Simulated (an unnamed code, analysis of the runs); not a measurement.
# Scatterers in a linear Os chain, part 4 of 6

Aim: how strongly do single defects scatter electrons in this chain?

unnamed code; DFT PBE, plane waves, PAW; relaxation of a chain's period (the session's first sound run).

So far, transmission at the energy nearest the Fermi level, one spin: step 5 (transmission between the leads, 14 atoms, spin none, defect …) 1.05.

## 7. The open system, 12 atoms, spin none, defect one atom moved sideways, not relaxed

This step: DFT PBE, plane waves, PAW; transmission of a junction in a chain (unnamed code).

System of this step: linear Os chain, one atom moved sideways, not relaxed. The cell holds 12 atoms: 12 Os. Its edges and angles: a = 7.500 Å, b = 7.500 Å, c = 26.918 Å, α = 90.0°, β = 90.0°, γ = 90.0°. Regions: held atoms, 8 atoms (8 Os); free atoms, 4 atoms (4 Os). Vacuum lies along a and b. The structure's axis is c.

The transmission is computed for this geometry in the same way.

input.yaml

```yaml
crystal:
  lattice:
    - [7.5, 0.0, 0.0]
    - [0.0, 7.5, 0.0]
    - [0.0, 0.0, 26.9181297725]
  atoms:
    - { symbol: Os, position: [0.5, 0.5, 0.0] }
    - { symbol: Os, position: [0.5, 0.5, 0.083333333] }
    - { symbol: Os, position: [0.5, 0.5, 0.166666667] }
    - { symbol: Os, position: [0.5, 0.5, 0.25] }
    - { symbol: Os, position: [0.5, 0.5, 0.333333333] }
    - { symbol: Os, position: [0.5, 0.5, 0.416666667] }
    - { symbol: Os, position: [0.553333333, 0.5, 0.5] }
    - { symbol: Os, position: [0.5, 0.5, 0.583333333] }
    - { symbol: Os, position: [0.5, 0.5, 0.666666667] }
    - { symbol: Os, position: [0.5, 0.5, 0.75] }
    - { symbol: Os, position: [0.5, 0.5, 0.833333333] }
    - { symbol: Os, position: [0.5, 0.5, 0.916666667] }
kpoints:
  mp_grid: { grid: [1, 1, 5] }
scf:
  occupations: { method: fermi_dirac, width: 0.05 }
hamiltonian:
  xc: pbe
output:
  transmission:
    e_range: [-2, 2]
    de: 0.035
    kmesh: [1, 1]
    reduced_basis: true
    leads: [[11, 0]]
  dos: { projected: true, e_range: [-4, 3] }
  write_potential: true
  write_density: true
  volumetric_format: npy
```

Command:

```console
$ dft run input.yaml --threads 4 --pin off --max-ram 8192MiB --backend cpu --events-out ev --progress --plain --runs-dir out
```

Numbers of over 12 decimals in the logs are rounded to 6 here.

The log of the run:

```text
[...]
Crystal: 12 atoms, lattice volume = 1514.145 Å³
Basis set: ecut = 420 eV, 29625 PW (Γ)
Bands: 116, of which v1, the nominal top of the filled ones, is band 96 counted from 1 (95 counted from 0)
Symmetry: 4 space group operations
[...]
k-points: 3 of 5
[...]
SCF iter   1: F=—  HF=-136555.524576 eV  |F-HF|=—  |Δ(HF+E_count)|=         —  Δρ=1.06e-2  dr2=1.56e0  ethr=1.77e-3  ⟨swp⟩=6.3  Hψ=1378  notcnv=0
[...]
SCF iter   9: F=-136555.300923 eV  HF=-136555.300923 eV  |F-HF|=1.19e-9  |Δ(HF+E_count)|=   2.70e-8  Δρ=1.15e-6  dr2=2.21e-8  ethr=5.21e-11  ⟨swp⟩=7.7  Hψ=851  notcnv=0
SCF 1 converged in 9 iterations: F = -136555.300923 eV  dr2 = 2.21e-8
[...]
transmission: 34 of 204 steps passed
transmission: 68 of 204 steps passed
[...]
transmission: 204 of 204 steps passed
[...]
SCF converged after 9 iterations
Free energy (F): -136555.300923 eV
[...]
Internal energy: -136555.053821 eV  (E = F + TS)
E sigma→0 (E₀):  -136555.177372 eV
Entropy (-TS):   -0.247102 eV (-20.592 meV/atom)
Fermi energy:    -1.905588 eV
[...]
--- Band table (eV) ---
  k-point 0: bands = [... 92 lower, -2.1486, -2.1170, -1.9642, -1.9639, -1.8952, -1.8945, -1.7166, -1.6920, ... 16 higher]
  k-point 1: bands = [... 92 lower, -2.0989, -2.0608, -1.9877, -1.9810, -1.9162, -1.7777, -1.7152, -1.6763, ... 16 higher]
  k-point 2: bands = [... 92 lower, -2.1868, -2.1309, -1.9702, -1.8717, -1.8599, -1.7731, -1.7706, -1.5975, ... 16 higher]
--- Transmission ---
  basis      : 497 plane waves across, 34 finite elements along
  points     : 1, standing for a mesh of 1 x 1
[...]
filled         : 5.8 meV under the level at which it is neutral
    channels       : 6.000000e0 a spin
[...]
junction   : crystal 0 to crystal 0, 0.42 to 25.10 Å
    transmission   : 5.780692e0 a spin
[...]
conductance    : 7.9514e14 S/m² at 300 K (7.9505e14 on every other energy)
[...]
resistance     : 4.7680e-5 Ω µm² beyond half of each lead's own
```

The job ended after 54 s (4 threads of Arm Neoverse V1, shared host; peak memory 2.4 GiB).

This step gave:

| Item | Value |
| --- | --- |
| energy at zero smearing | -136555.1774 eV |
| transmission at the energy nearest the Fermi level, one spin | 5.781 |
| step of the lead's Hamiltonian | 3.1 meV |
| conductance of the junction | 5.773 G₀ |

The transmission, one spin by energy, zero at the Fermi level:

```csv
energy (eV),"transmission, one spin"
-2.000,3.87
-1.895,3.91
-1.790,3.95
-1.685,3.96
-1.615,3.98
-1.510,4.00
-1.405,4.79
-1.300,5.18
-1.195,5.46
-1.090,5.69
-0.985,5.84
-0.915,5.89
-0.810,5.95
-0.705,5.96
-0.670,5.96
-0.600,5.96
-0.495,5.94
-0.390,5.92
-0.285,5.89
-0.215,5.88
-0.110,5.84
-0.005,5.78
0.100,5.68
0.205,5.49
0.310,5.16
0.415,4.31
0.485,3.64
0.590,3.78
0.695,3.81
0.730,3.81
0.800,3.81
0.905,3.79
1.010,3.75
1.115,3.70
1.185,3.64
1.290,3.52
1.395,3.26
1.500,2.67
1.605,2.76
1.710,2.80
1.815,2.82
1.885,2.84
```

Open channels of the lead, one spin against energy, zero at the Fermi level:

```csv
energy (eV),"open channels of the lead, one spin"
-2.000,4
-1.790,4
-1.615,4
-1.405,6
-1.195,6
-0.985,6
-0.810,6
-0.600,6
-0.390,6
-0.215,6
-0.005,6
0.205,6
0.415,6
0.590,4
0.800,4
1.010,4
1.185,4
1.395,4
1.605,3
1.815,3
```

Projected DOS an atom over height of the atomic layer and energy from the Fermi level. Layers: Os Os Os Os Os Os Os Os Os Os Os Os (hydrogen named only where alone); broadened by a Gaussian of 0.15 eV, since few k-points sample the long cell.

Ten even steps from '_' (0.47 states/eV) to '@' (3.79 states/eV), each cell a mean:
```
::......................
........................
....__..............__..
::----::::------::::----
**######****++****######
************++**********
++++++++++++**++++++++++
++==++++==++++++==++++==
==++==++==++**++==++==++
++++++++++**##**++++++++
**####**##########**####
@@%%%%@@@@##**##@@@@%%%%
++++++++==------==++++++
::::::::::::::::::::::::
::--::--------------::--
::::::::::..::..::::::::
____________..__________
____________..__________
____________..__________
__....____......____....
....____..........____..
::..____::::..::::____..
```
Columns: height of the atomic layer (Å) from 0 to 24.7; rows upwards: energy from the Fermi level (eV) from -3.98 to 1.47.

The conductance is 5.77 G₀, with 6 channels a spin open in the lead. The lead's Hamiltonian steps by 3.1 meV, which the program lets pass, though it counts in the error estimate.

## 8. Conductance and thermopower from T(E), 12 atoms

This step: Landauer integrals over the computed T(E), interpolated linearly between its energies (analysis of the runs above).

Numbers from this step:

- conductance at 300 K, interpolated from T(E): 5.772 G₀
- thermopower at 300 K: 0.9905 μV/K
- Lorenz number over L0: 0.9968

T(E) held rigid; rough near sharp steps of T(E). The conductance at 300 K by shift of the leads' level:

```csv
shift of the leads' level (eV),conductance at 300 K (G₀)
-1.65,3.97
-1.55,4.03
-1.45,4.48
-1.40,4.77
-1.30,5.17
-1.20,5.44
-1.10,5.66
-1.05,5.75
-0.95,5.86
-0.85,5.93
-0.75,5.96
-0.65,5.96
-0.60,5.96
-0.50,5.94
-0.40,5.92
-0.30,5.90
-0.20,5.87
-0.15,5.85
-0.05,5.81
0.05,5.73
0.15,5.59
0.20,5.49
0.30,5.16
0.40,4.39
0.50,3.71
0.60,3.78
0.65,3.80
0.75,3.81
0.85,3.80
0.95,3.77
1.05,3.73
1.10,3.70
1.20,3.62
1.30,3.48
1.40,3.16
1.45,2.87
1.55,2.72
1.65,2.78
```

T(E) held rigid; rough near sharp steps of T(E). Table of thermopower at 300 K by shift of the leads' level:

```csv
shift of the leads' level (eV),thermopower at 300 K (μV/K)
-1.65,-0.463
-1.55,-3.43
-1.45,-9.73
-1.40,-7.82
-1.30,-4.51
-1.20,-3.33
-1.10,-2.39
-1.05,-1.92
-0.95,-1.10
-0.85,-0.543
-0.75,-0.180
-0.65,0.0363
-0.60,0.115
-0.50,0.226
-0.40,0.285
-0.30,0.320
-0.20,0.395
-0.15,0.471
-0.05,0.756
0.05,1.31
0.15,2.35
0.20,3.22
0.30,6.89
0.40,17.1
0.50,1.80
0.60,-0.991
0.65,-0.502
0.75,0.0549
0.85,0.360
0.95,0.635
1.05,0.991
1.10,1.24
1.20,2.07
1.30,4.25
1.40,11.3
1.45,12.0
1.55,-0.947
1.65,-1.05
```

The two levels move by half the bias each and T(E) is held rigid. Current from the zero-bias T(E) against bias:

```csv
bias (V),current from the zero-bias T(E) (μA)
0.000,0
0.100,44.7
0.200,89.3
0.300,134
0.400,178
0.500,222
0.600,265
0.700,307
0.800,348
0.900,387
1.000,425
1.100,462
1.200,500
1.300,538
1.400,575
1.500,613
1.600,651
1.700,689
1.800,726
1.900,764
2.000,801
```

The thermopower is 0.990 μV/K. The Lorenz ratio is 1.00, where the Wiedemann-Franz law gives 1. Moving the level by up to 0.1 eV either way gives 0.59 to 1.7 μV/K.

[end of part 4 of 6]

[Logs are printed without paths, hosts, clocks, repeated set-up lines and the standing remarks that a program may print on its own settings, such as how far it seeks lower states.]

[Hosts, paths, dates, database ids (printed as entryN), source tags and the programs' standing remarks are cut or masked in the printed files.]
